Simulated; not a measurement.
# Calculated records

## HgO (model cell, started as CsCl type): from the cell to its phonons

It takes space group Pm-3m (No. 221, cubic). The conventional cell has a = 2.963 Å, b = 2.963 Å, c = 2.963 Å, α = 90.00°, β = 90.00°, γ = 90.00°. Nearest to Hg lie 8 O at 2.57 Å. O has 8 Hg at 2.57 Å nearest. Farther neighbours and most contacts between anions are not listed.

```
method                                                  : DFT PBEsol, scalar-relativistic, plane waves, PAW; PAW set soft_1
program                                                 : unnamed code
settings of one run                                     : cutoff 420 eV, 16×16×16 k-mesh, 4×4×4 q-mesh, Methfessel-Paxton occupations, smearing width 0.2 eV, PAW set soft 1
cost                                                    : 5 runs, 6.1 min in all on 4 threads of Arm Neoverse V1, shared host (the runs of this entry)
notes                                                   : The structure was built from a prototype and need not be the compound’s stable phase. The program’s warnings: vibrations at or below zero. With no gap, or one that is small against the smearing, the frequencies hang on the k mesh and the smearing, most of all near Kohn anomalies. Spin-orbit coupling is left out, which can matter for the heavy elements here. The PAW files were made for PBE and serve the other functionals too. The starting cell was built on a prototype and not taken from a measurement, so the phase need not exist. These are harmonic frequencies at zero temperature: [rest of the remark cut]
space group after relaxation (within 0.01 Å)            : Pm-3m
volume per atom                                         : 13.0 Å³
electronic character                                    : no gap on this mesh
highest optical mode at the zone centre (no LO-TO term) : 86.0 cm⁻¹
lowest optical zone-centre mode                         : 86.0 cm⁻¹
lowest mode on the q mesh (acoustic modes at Γ apart)   : -241 cm⁻¹
highest frequency on the path or at a solved wavevector : 371 cm⁻¹
imaginary modes on the 4×4×4 q mesh                     : yes
```

Modes are clearly imaginary (beyond 10i cm⁻¹) at 7 of the 10 irreducible wavevectors, most at q = (0, 0.25, -0.5) (240.9i cm⁻¹), so this structure is not a minimum of the energy. The optical modes at Γ form one degenerate level at 86 cm⁻¹.

[Logs are printed without paths, hosts, clocks, repeated set-up lines and the standing remarks that a program may print on its own settings, such as how far it seeks lower states.]

[Hosts, paths, dates, database ids (printed as entryN), source tags and the programs' standing remarks are cut or masked in the printed files.]
